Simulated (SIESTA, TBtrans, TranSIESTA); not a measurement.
# Transport through 7 atomic layers of Ge(001), Ge-terminated, between Pt(100) leads (relaxed at zero bias, lead layers held), part 2 of 4

A study of how the conductance of 7 atomic layers of Ge(001), Ge-terminated, between Pt(100) leads (relaxed at zero bias, lead layers held) changes with the level of theory. The current runs along the third cell vector; the first and last atoms are layers of the leads.

SIESTA 5.4.2, TranSIESTA 5.4.2 and TBtrans 5.4.2; PBE, numerical atomic orbitals (DZP), PseudoDojo norm-conserving files converted to PSML; other levels are named step by step (the session's first sound run).

So far. Step 2 (Relaxing the channel): The path lists 5 of the run's 6 geometries; the energy of the last one is missing from the table. From the first geometry to the last the energy changes by -0.374 eV. Step 3 (One principal layer of the lead): SIESTA lists orbital radii in bohr. The longest on the lead's atoms, 6.39 bohr, is 3.38 Å, so two such orbitals overlap up to 6.77 Å; the nearest atoms of layers two apart are 10.12 Å apart.

## Step 4: Self-consistent junction, 0 V

This step: PBE, numerical atomic orbitals (DZP), PseudoDojo norm-conserving files converted to PSML; open system by non-equilibrium Green functions (TranSIESTA 5.4.2).

System of this step: 7 atomic layers of Ge(001), Ge-terminated, between Pt(100) leads as built, then relaxed. The cell holds 33 atoms: 26 Pt and 7 Ge. Its edges and angles: a = 3.970 Å, b = 3.970 Å, c = 36.138 Å, α = 90.0°, β = 90.0°, γ = 90.0°. Regions: left electrode layer, 8 atoms (8 Pt); scattering region, 17 atoms (10 Pt and 7 Ge); right electrode layer, 8 atoms (8 Pt). The structure's axis is c.

Now the junction itself. A periodic cycle gives a start, then the density is found from Green functions with open boundaries, summed on a complex contour that starts below the deepest valence shell.

The input, DEV.fdf:

```
SystemLabel DEV
NumberOfAtoms 33
NumberOfSpecies 2
%block ChemicalSpeciesLabel
  1 78 Pt
  2 32 Ge
%endblock ChemicalSpeciesLabel
LatticeConstant 1.0 Ang
%block LatticeVectors
  3.970000 0.000000 0.000000
  0.000000 3.970000 0.000000
  0.000000 0.000000 36.137542
%endblock LatticeVectors
AtomicCoordinatesFormat Ang
%block AtomicCoordinatesAndAtomicSpecies
  0.000000 0.000000 0.992500 1
  1.985000 1.985000 0.992500 1
  1.985000 0.000000 2.977500 1
  0.000000 1.985000 2.977500 1
  0.000000 0.000000 4.962500 1
  1.985000 1.985000 4.962500 1
  1.985000 0.000000 6.947500 1
  0.000000 1.985000 6.947500 1
  0.000000 -0.000000 8.931883 1
  1.985000 1.985000 8.908523 1
  1.985000 0.000000 10.859927 1
  -0.000000 1.985000 10.994903 1
  -0.000000 0.000000 12.531996 2
  1.985000 0.000000 14.154321 2
  1.985000 1.985000 15.609404 2
  0.000000 1.985000 17.076388 2
  -0.000000 0.000000 18.543754 2
  1.985000 0.000000 19.999894 2
  1.985000 1.985000 21.621156 2
  1.985000 0.000000 23.294301 1
  -0.000000 1.985000 23.158538 1
  -0.000000 -0.000000 25.250495 1
  1.985000 1.985000 25.224320 1
  1.985000 -0.000000 27.202229 1
  -0.000000 1.985000 27.228468 1
  0.000000 0.000000 29.190042 1
  1.985000 1.985000 29.190042 1
  1.985000 0.000000 31.175042 1
  0.000000 1.985000 31.175042 1
  0.000000 0.000000 33.160042 1
  1.985000 1.985000 33.160042 1
  1.985000 0.000000 35.145042 1
  0.000000 1.985000 35.145042 1
%endblock AtomicCoordinatesAndAtomicSpecies
XC.Functional GGA
XC.Authors PBE
PAO.BasisSize DZP
PAO.EnergyShift 0.01 Ry
PAO.SplitNorm 0.15
Mesh.Cutoff 300 Ry
ElectronicTemperature 300 K
Spin non-polarized
MaxSCFIterations 200
SCF.MustConverge true
SCF.DM.Tolerance 0.002
SCF.H.Tolerance 0.03 eV
TS.SCF.DM.Tolerance 0.0001
TS.SCF.H.Tolerance 2.205e-04 Ry
SCF.Mixer.Method Pulay
SCF.Mixer.Weight 0.05
SCF.Mixer.History 10
WriteMullikenPop 1
%block kgrid.MonkhorstPack
  8 0 0 0.0
  0 8 0 0.0
  0 0 2 0.0
%endblock kgrid.MonkhorstPack
%block TS.Elecs
  Left
  Right
%endblock TS.Elecs
%block TS.Elec.Left
  HS ELEC.TSHS
  DM-init bulk
  chemical-potential Left
  semi-inf-direction -A3
  electrode-position 1
  bulk true
  Eta 0.0001 eV
  Out-of-core true
  tbt.Out-of-core false
%endblock TS.Elec.Left
%block TS.Elec.Right
  HS ELEC.TSHS
  DM-init bulk
  chemical-potential Right
  semi-inf-direction +A3
  electrode-position end -1
  bulk true
  Eta 0.0001 eV
  Out-of-core true
  tbt.Out-of-core false
%endblock TS.Elec.Right
%block TS.ChemPots
  Left
  Right
%endblock TS.ChemPots
%block TS.ChemPot.Left
  mu V/2
  contour.eq
    begin
      C-Left
      T-Left
    end
%endblock TS.ChemPot.Left
%block TS.Contour.C-Left
  part circle
  from -120.0 eV + V/2 to -10 kT + V/2
  points 40
  method g-legendre
%endblock TS.Contour.C-Left
%block TS.Contour.T-Left
  part tail
  from prev to inf
  points 10
  method g-fermi
%endblock TS.Contour.T-Left
%block TS.ChemPot.Right
  mu -V/2
  contour.eq
    begin
      C-Right
      T-Right
    end
%endblock TS.ChemPot.Right
%block TS.Contour.C-Right
  part circle
  from -120.0 eV - V/2 to -10 kT - V/2
  points 40
  method g-legendre
%endblock TS.Contour.C-Right
%block TS.Contour.T-Right
  part tail
  from prev to inf
  points 10
  method g-fermi
%endblock TS.Contour.T-Right
TS.Elecs.Neglect.Principal true
TS.Contours.Eq.Pole 2.5 eV
%block TS.Contours.nEq
  neq
%endblock TS.Contours.nEq
%block TS.Contour.nEq.neq
  part line
  from -|V|/2 - 5 kT to |V|/2 + 5 kT
  delta 0.02 eV
  method mid-rule
%endblock TS.Contour.nEq.neq
Diag.ParallelOverK true
SaveElectrostaticPotential true
DM.UseSaveDM true
SolutionMethod transiesta
TS.Voltage 0 eV
TS.SCF.dQ.Converge false
TS.Contours.nEq.Eta 0.005 eV
```

Command:

```
$ OMP_NUM_THREADS=1 mpirun -n 4 siesta DEV.fdf > dzp.scf0.out
```

The program printed:

```text
[set-up: chosen lines alone; mixer, timer, moment and ruler lines and repeats of a warning are left out throughout]
                           *  WELCOME TO SIESTA  *
reinit: Reading from file DEV.fdf
reinit: System Label: DEV
Semicore shell(s) with  8 electrons included in the valence for Pt
Semicore shell(s) with 10 electrons included in the valence for Ge
# WARNING: This information might be incomplete!
siesta: System type = bulk
initatomlists: Number of atoms, orbitals, and projectors:     33   620   958
redata: Spin configuration                          = none
redata: Mesh Cutoff                                 =   300.0000 Ry
redata: Max. number of SCF Iter                     =      200
Total number of electrons:   566.000000
siesta: k-grid: Number of k-points = 77
Electrode: Left has very few k-points in the semi-infinite direction, at least 20 is recommended.
ts: Voltage                                         =    0.0000 Volts
ts: Electronic temperature                          =  300.000000 K
ts: Solution method                                 =    BTD
ts:           >> Electrodes <<
ts: >> Left
ts:   Semi-infinite direction for electrode         = negative wrt. E3
ts:   Chemical shift                                =    0.000000 eV
ts:   Electronic temperature                        =  300.000000 K
ts:   Bulk H, S in electrode region                 =    T
ts: >> Right
ts:   Semi-infinite direction for electrode         = positive wrt. E3
ts:   Chemical shift                                =    0.000000 eV
ts:   Electronic temperature                        =  300.000000 K
ts:   Bulk H, S in electrode region                 =    T
ts:            >> Residual contour <<
ts:    Number of poles                              =   16
ts:          >> Equilibrium contour <<
 Left principal cell is perfect!
 Right principal cell is perfect!
Attempting to read DM, EDM from TSDE file... Failed...
Attempting to read DM from file... Failed...
transiesta: Initialization run using siesta
InitMesh: MESH = 48 x 48 x 384 = 884736
InitMesh: Mesh cutoff (required, used) =   300.000   312.067 Ry
[...]
iscf     Eharris(eV)        E_KS(eV)     FreeEng(eV)     dDmax    Ef(eV) dHmax(eV)
   scf:    1  -100968.293308  -106573.308529  -106573.399359  1.001674  0.153511647.733322
   scf:    2   146997.375372   -32499.077428   -32499.102826 25.877479 13.767793**********
   scf:    3  -127271.449412  -106699.561683  -106699.633815 25.963177  0.057888626.623604
   scf:    4  -109483.519828  -109285.327660  -109285.417213  0.403339  0.187308 77.994793
   scf:    5  -109077.220069  -109241.520836  -109241.613918  0.136826 -0.025470102.757272
   scf:    6  -109342.568609  -109325.018041  -109325.107564  0.079635 -0.103330 39.786050
   scf:    7  -109337.987775  -109338.385419  -109338.476907  0.215806 -0.911412 48.368847
   scf:    8  -109330.002307  -109337.780145  -109337.873413  0.060397 -1.134928 49.848641
   scf:    9  -109369.559621  -109362.103677  -109362.204577  0.136025 -1.741558 22.590689
   scf:   10  -109228.662876  -109326.755217  -109326.865279  0.147620 -2.465943 69.930690
   scf:   11  -109372.549641  -109367.072306  -109367.179399  0.097615 -2.674585 12.487373
   scf:   12  -109368.971519  -109369.825023  -109369.931596  0.032732 -2.678428  8.020946
   scf:   13  -109370.394936  -109370.251004  -109370.357880  0.008434 -2.704734  6.378782
   scf:   14  -109370.336783  -109370.484428  -109370.591682  0.007899 -2.713434  2.127411
   scf:   15  -109370.518313  -109370.511353  -109370.618813  0.002610 -2.724626  1.119486
   scf:   16  -109370.516377  -109370.514068  -109370.621684  0.002195 -2.728966  1.042968
   scf:   17  -109370.529149  -109370.524105  -109370.632408  0.010566 -2.736943  0.262656
   scf:   18  -109370.524858  -109370.524894  -109370.633385  0.003028 -2.743363  0.138127
   scf:   19  -109370.525161  -109370.525165  -109370.633781  0.001657 -2.747268  0.076408
   scf:   20  -109370.525304  -109370.525307  -109370.633977  0.000825 -2.746337  0.122953
   scf:   21  -109370.525620  -109370.525599  -109370.634501  0.003157 -2.745241  0.066717
   scf:   22  -109370.525303  -109370.525543  -109370.634525  0.000851 -2.747155  0.088714
   scf:   23  -109370.525549  -109370.525574  -109370.634588  0.000276 -2.747182  0.023885
SCF Convergence by DM+H criterion
max |DM_out - DM_in|         :     0.0002759797
max |H_out - H_in|      (eV) :     0.0238851461
SCF cycle converged after 23 iterations
[...]
*  WELCOME TO TRANSIESTA  *
[...]
transiesta: Initializing bulk DM in electrodes.
[...]
transiesta: Charge distribution, target =    566.00000
Total charge                  [Q]  :    566.01098
Device                        [D]  :    276.58168
Left                          [E1] :   142.61487
Left                 / device [C1] :     1.40486
Right                         [E2] :   142.61487
Right                / device [C2] :     1.40956
Other                         [O]  :      1.38513
Excess charge                [dQ]  :  1.09788E-02
ts-q:         D        E1        C1        E2        C2         dQ
[... further lines left out ...]
ts-q:   276.604   142.615     1.329   142.615     1.306 -0.147E+00
ts-scf:    9  -128994.370232  -128995.925458  -128995.925458  0.041226 -2.747182  1.691458
ts-q:   276.651   142.615     1.375   142.615     1.373  0.132E-01
ts-scf:   10  -129002.390291  -128999.194986  -128999.194986  0.012807 -2.747182  0.090155
ts-q:   276.628   142.615     1.367   142.615     1.369 -0.208E-01
ts-scf:   11  -128999.625108  -128999.414761  -128999.414761  0.007359 -2.747182  0.271172
ts-q:   276.634   142.615     1.370   142.615     1.368 -0.137E-01
ts-scf:   12  -128999.395190  -128999.404652  -128999.404652  0.001720 -2.747182  0.178062
ts-q:   276.631   142.615     1.370   142.615     1.366 -0.177E-01
ts-scf:   13  -128999.911345  -128999.658392  -128999.658392  0.002341 -2.747182  0.272025
ts-q:   276.641   142.615     1.377   142.615     1.375  0.701E-02
ts-scf:   14  -129000.429382  -129000.043460  -129000.043460  0.003471 -2.747182  0.019525
ts-q:   276.640   142.615     1.376   142.615     1.375  0.655E-02
ts-scf:   15  -129000.035609  -129000.039565  -129000.039565  0.000212 -2.747182  0.019010
ts-q:   276.641   142.615     1.376   142.615     1.375  0.699E-02
ts-scf:   16  -128999.911035  -128999.975273  -128999.975273  0.000503 -2.747182  0.015669
ts-q:   276.641   142.615     1.376   142.615     1.375  0.662E-02
ts-scf:   17  -128999.946233  -128999.960778  -128999.960778  0.000202 -2.747182  0.010592
ts-q:   276.641   142.615     1.376   142.615     1.375  0.666E-02
ts-scf:   18  -128999.939375  -128999.950074  -128999.950074  0.000222 -2.747182  0.009219
ts-q:   276.641   142.615     1.376   142.615     1.375  0.626E-02
ts-scf:   19  -128999.941642  -128999.945885  -128999.945885  0.000205 -2.747182  0.004214
ts-q:   276.641   142.615     1.376   142.615     1.375  0.626E-02
ts-scf:   20  -128999.933335  -128999.939609  -128999.939609  0.000041 -2.747182  0.002017
SCF Convergence by DM+H criterion
max |DM_out - DM_in|         :     0.0000413425
max |H_out - H_in|      (eV) :     0.0020170555
     Q(TS) - Q(dev)          :     0.0062605809
SCF cycle converged after 20 iterations
[...]
siesta: E_KS(eV) =          -109369.6698
[...]
Max    1.685018    constrained
[...]
Max    1.685018    constrained
[...]
transiesta: Charge distribution, target =    566.00000
Total charge                  [Q]  :    566.00626
Device                        [D]  :    276.64081
Left                          [E1] :   142.61487
Left                 / device [C1] :     1.37598
Right                         [E2] :   142.61487
Right                / device [C2] :     1.37459
Other                         [O]  :      1.38513
Excess charge                [dQ]  :  6.26058E-03
[...]
siesta: Final energy (eV):
siesta:  Band Struct. =  -17630.317944
siesta:       Kinetic =   39127.705716
siesta:       Hartree =   91271.805427
siesta:         Edftu =       0.000000
siesta:       Eso     =       0.000000
siesta:    Ext. field =       0.000000
siesta:         Exch. =  -19723.775694
siesta:         Corr. =   -1239.220230
siesta:     Bulk bias =       0.000000
siesta:   Exch.-corr. =  -20962.995924
siesta:  Ion-electron = -224479.912997
siesta:       Ion-ion =    5673.728019
siesta:       Ekinion =       0.000000
siesta: D3 dispersion =       0.000000
siesta:         Total = -109369.669759
ts:         E-dN  =       0.000000
ts:     Band Stru =   -8097.779047
ts:       Kinetic =   22944.435313
ts:      Ion-elec = -227926.912444
ts:         Total = -128999.939609
siesta:         Fermi =      -2.747182
[...]
WARNING: BASIS_ENTHALPY and BASIS_HARRIS_ENTHALPY files are deprecated. They will be removed in future releases.
[...]
Job completed
Job completed
```

The job ended after 17 min (4 MPI ranks of Arm Neoverse V1, shared host; peak memory 1.4 GiB).

Numbers from this step:

| Item | Value |
| --- | --- |
| orbitals | 620 |
| excess charge of the open region | 0.00626 e |

The open region is not held to a fixed charge; it ends 0.0063 electron over neutrality, which is small.

## Step 5: T(E) at 0 V

This step: PBE, numerical atomic orbitals (DZP), PseudoDojo norm-conserving files converted to PSML; open system by non-equilibrium Green functions (TBtrans 5.4.2).

With the Hamiltonian fixed, the transmission follows on an energy grid along the real axis; no further self-consistency is needed.

The input, TBT.fdf:

```
TS.Voltage 0 eV
%block TBT.k
  14 0 0 0.0
  0 14 0 0.0
  0 0 1 0.0
%endblock TBT.k
%block TBT.Contour.line
  from -0.62 eV to 0.62 eV
  delta 0.04 eV
  method mid-rule
%endblock TBT.Contour.line
TBT.T.Bulk true
TBT.DOS.Gf true
TBT.T.Eig 0
TBT.Elecs.Eta 0.0001 eV
%include DEV.fdf
```

Command:

```
$ OMP_NUM_THREADS=1 mpirun -n 4 tbtrans TBT.fdf > dzp.tbt0.out
```

The program printed:

```text
[set-up: chosen lines alone; mixer, timer, moment and ruler lines and repeats of a warning are left out throughout]
                           *  WELCOME TO TBtrans  *
reinit: Reading from file TBT.fdf
reinit: System Label: DEV
tbt: Number of transport k-points = 100
tbt: Electronic temperature (reference)             =  300.0000 K
tbt: No applied bias
tbt:           >> Electrodes <<
tbt: >> Left
tbt:   Chemical shift                               =    0.000000 eV
tbt:   Electronic temperature                       =  300.000000 K
tbt:   Electrode self-energy imaginary Eta          =  0.1000E-03 eV
tbt: >> Right
tbt:   Chemical shift                               =    0.000000 eV
tbt:   Electronic temperature                       =  300.000000 K
tbt:   Electrode self-energy imaginary Eta          =  0.1000E-03 eV
ts:              >> TBtrans contour <<
 Left principal cell is perfect!
 Right principal cell is perfect!
Region (17): [A]-device
  [ 9 -- 25 ]
  [ 1 -- 8 ]
  [ 9 -- 14 ]
  [ 26 -- 33 ]
  [ 19 -- 25 ]
Region (4): [TRI] device region
tbt: [memory] sum of electrode and sparse: 13.895 MB
tbt: Estimated file size of DEV.TBT.nc: 7.377 MB
[...]
Currents (ensure entire Fermi function window):
Left -> Right, V [V] / I [A]:  0.00000     V /  0.00000     A
Left -> Right, V [V] / P [W]:  0.00000     V /  0.00000     W
```

It took 5.7 min on 4 MPI ranks; peak memory 0.23 GiB.

This step gave:

```
transmission at the Fermi level : 0.3569
open channels of the lead       : 4.118
conductance                     : 0.3562 G₀
conductance per area            : 1.75e14 S/m²
```

One spin. The transmission by energy, zero at the Fermi level:

```tsv
energy (eV)	transmission
-0.600	0.420
-0.560	0.459
-0.520	0.500
-0.480	0.448
-0.440	0.456
-0.400	0.485
-0.360	0.498
-0.320	0.523
-0.280	0.504
-0.240	0.475
-0.200	0.455
-0.160	0.446
-0.120	0.421
-0.080	0.382
-0.040	0.356
0.000	0.357
0.040	0.346
0.080	0.343
0.120	0.337
0.160	0.331
0.200	0.310
0.240	0.302
0.280	0.286
0.320	0.280
0.360	0.251
0.400	0.255
0.440	0.258
0.480	0.270
0.520	0.266
0.560	0.271
0.600	0.267
```

At the mean Fermi level; k in fractions of b1, b2. Transmission by k, the first 40 of 100 rows:

```tsv
k1	k2	weight	t
-0.4286	0	0.0102	0.6211
-0.3571	0	0.0102	0.5613
-0.2857	0	0.0102	0.5296
-0.2143	0	0.0102	0.78
-0.1429	0	0.0102	0.9166
-0.07143	0	0.0102	1.339
0	0	0.005102	0.8973
0.5	0	0.005102	0.618
-0.4286	0.07143	0.0102	0.8484
-0.3571	0.07143	0.0102	0.6215
-0.2857	0.07143	0.0102	0.7611
-0.2143	0.07143	0.0102	0.8268
-0.1429	0.07143	0.0102	0.151
-0.07143	0.07143	0.0102	0.8751
0	0.07143	0.0102	1.346
0.07143	0.07143	0.0102	0.8751
0.1429	0.07143	0.0102	0.151
0.2143	0.07143	0.0102	0.8268
0.2857	0.07143	0.0102	0.7611
0.3571	0.07143	0.0102	0.6215
0.4286	0.07143	0.0102	0.8484
0.5	0.07143	0.0102	0.9262
-0.4286	0.1429	0.0102	0.3005
-0.3571	0.1429	0.0102	0.06166
-0.2857	0.1429	0.0102	0.2159
-0.2143	0.1429	0.0102	0.5969
-0.1429	0.1429	0.0102	0.5647
-0.07143	0.1429	0.0102	0.1462
0	0.1429	0.0102	0.9297
0.07143	0.1429	0.0102	0.1462
0.1429	0.1429	0.0102	0.5647
0.2143	0.1429	0.0102	0.5969
0.2857	0.1429	0.0102	0.2159
0.3571	0.1429	0.0102	0.06166
0.4286	0.1429	0.0102	0.3005
0.5	0.1429	0.0102	0.3843
-0.4286	0.2143	0.0102	4.37e-4
-0.3571	0.2143	0.0102	0.05251
-0.2857	0.2143	0.0102	0.07384
-0.2143	0.2143	0.0102	0.1889
```

Mulliken DOS an atom, one spin over height of the atomic layer and energy from the Fermi level.

Ten even steps from '_' (0.07 states/eV) to '@' (1.36 states/eV), each cell a mean:
```
....________________..__
....______________....__
....______________....__
....______________..::..
....______________..::..
::::______________--::--
--..______________..::--
--..______________..--==
++::______________::++##
++--______________::++%%
**::______________::++##
**::______________::**%%
##--______________--**@@
##--______________--**@@
%%==______________==##@@
##==______________--**##
##--__..______..__--****
**--__..______..__--++++
**--__..______..__--++++
**--__..__________--++==
**--__..______..__--++++
**--______________--**==
```
Columns: height of the atomic layer (Å) from 8.92 to 27.2 (not evenly spaced); rows upwards: energy from the Fermi level (eV) from -0.6 to 0.6.

One spin. Open channels of the lead against energy, zero at the Fermi level:

```tsv
energy (eV)	open channels of the lead
-0.600	4.26
-0.560	4.46
-0.480	4.26
-0.440	4.26
-0.360	4.38
-0.320	4.53
-0.240	4.79
-0.200	5.02
-0.160	4.99
-0.080	4.75
-0.040	4.44
0.000	4.12
0.040	3.74
0.080	3.53
0.160	2.80
0.200	2.47
0.240	2.45
0.320	2.37
0.360	1.88
0.440	1.87
0.480	1.58
0.560	1.58
0.600	1.62
```

One spin; device region. The density of states, device by energy, zero at the Fermi level; read off at these points:

```tsv
energy (eV)	density of states, device (states/eV)
-0.600	8.06
-0.560	8.21
-0.480	8.09
-0.440	7.98
-0.360	8.37
-0.320	8.76
-0.240	9.58
-0.200	11.0
-0.160	10.3
-0.080	8.97
-0.040	8.76
0.000	8.08
0.040	7.55
0.080	8.17
0.160	6.94
0.200	4.85
0.240	4.90
0.320	5.81
0.360	3.24
0.440	3.67
0.480	3.16
0.560	2.51
0.600	2.69
```

The conductance is 0.356 G0. By hand: With G0 = 2e²/h = 77.48 µS, G = 0.356 × 77.48 µS = 27.6 µS, a resistance of 36.2 kΩ a cell. Per area that is a resistance of 0.00571 Ω µm², or 5.22 fΩ m² once the contact resistance of the lead's 4.101 channels (thermal mean) is taken off.

## Step 6: The junction at zero bias, case periodic cell

This step: PBE, numerical atomic orbitals (DZP), PseudoDojo norm-conserving files converted to PSML; periodic run of the junction (SIESTA 5.4.2).

Changed here: periodic cell. A periodic run needs no contour and no self-energies in its cycle; at zero bias it agrees with the open one where the leads screen well.

Changes to DEV.fdf since step 4:

```diff
@@ -59,6 +59,4 @@
 SCF.MustConverge true
-SCF.DM.Tolerance 0.002
-SCF.H.Tolerance 0.03 eV
-TS.SCF.DM.Tolerance 0.0001
-TS.SCF.H.Tolerance 2.205e-04 Ry
+SCF.DM.Tolerance 0.0001
+SCF.H.Tolerance 0.001 eV
 SCF.Mixer.Method Pulay
@@ -156,5 +154,3 @@
 DM.UseSaveDM true
-SolutionMethod transiesta
-TS.Voltage 0 eV
-TS.SCF.dQ.Converge false
-TS.Contours.nEq.Eta 0.005 eV
+SolutionMethod diagon
+TS.HS.Save true
```

Command:

```
$ OMP_NUM_THREADS=1 mpirun -n 4 siesta DEV.fdf > periodic.scf0.out
```

The program printed:

```text
[...]
initatomlists: Number of atoms, orbitals, and projectors:     33   620   958
siesta: k-grid: Number of k-points = 77
Attempting to read DM from file... Failed...
InitMesh: MESH = 48 x 48 x 384 = 884736
[...]
iscf     Eharris(eV)        E_KS(eV)     FreeEng(eV)     dDmax    Ef(eV) dHmax(eV)
[...]
scf:   28  -109370.525493  -109370.525514  -109370.634628  0.000185 -2.598391  0.003531
   scf:   29  -109370.525495  -109370.525505  -109370.634629  0.000084 -2.598517  0.002521
   scf:   30  -109370.525498  -109370.525502  -109370.634629  0.000031 -2.598557  0.001335
   scf:   31  -109370.525494  -109370.525498  -109370.634630  0.000039 -2.598599  0.000700
[...]
SCF Convergence by DM+H criterion
max |DM_out - DM_in|         :     0.0000391049
max |H_out - H_in|      (eV) :     0.0007002823
SCF cycle converged after 31 iterations
siesta:         Total = -109370.525498
siesta:         Fermi =      -2.598599
Job completed
```

Wall time 11 min (4 MPI ranks); peak memory 1.4 GiB.

Counted from each run's Fermi level, the end layer's on-site energies lie 0.0037 eV from those of the bulk electrode, a small step on average.

(Continued in part 3 of 4.)

[Logs are printed without paths, hosts, clocks, repeated set-up lines and the standing remarks that a program may print on its own settings, such as how far it seeks lower states.]

[Hosts, paths, dates, database ids (printed as entryN), source tags and the programs' standing remarks are cut or masked in the printed files.]

[The hand estimate by Mott's formula is printed only where it lies within 25 % of the full integral.]
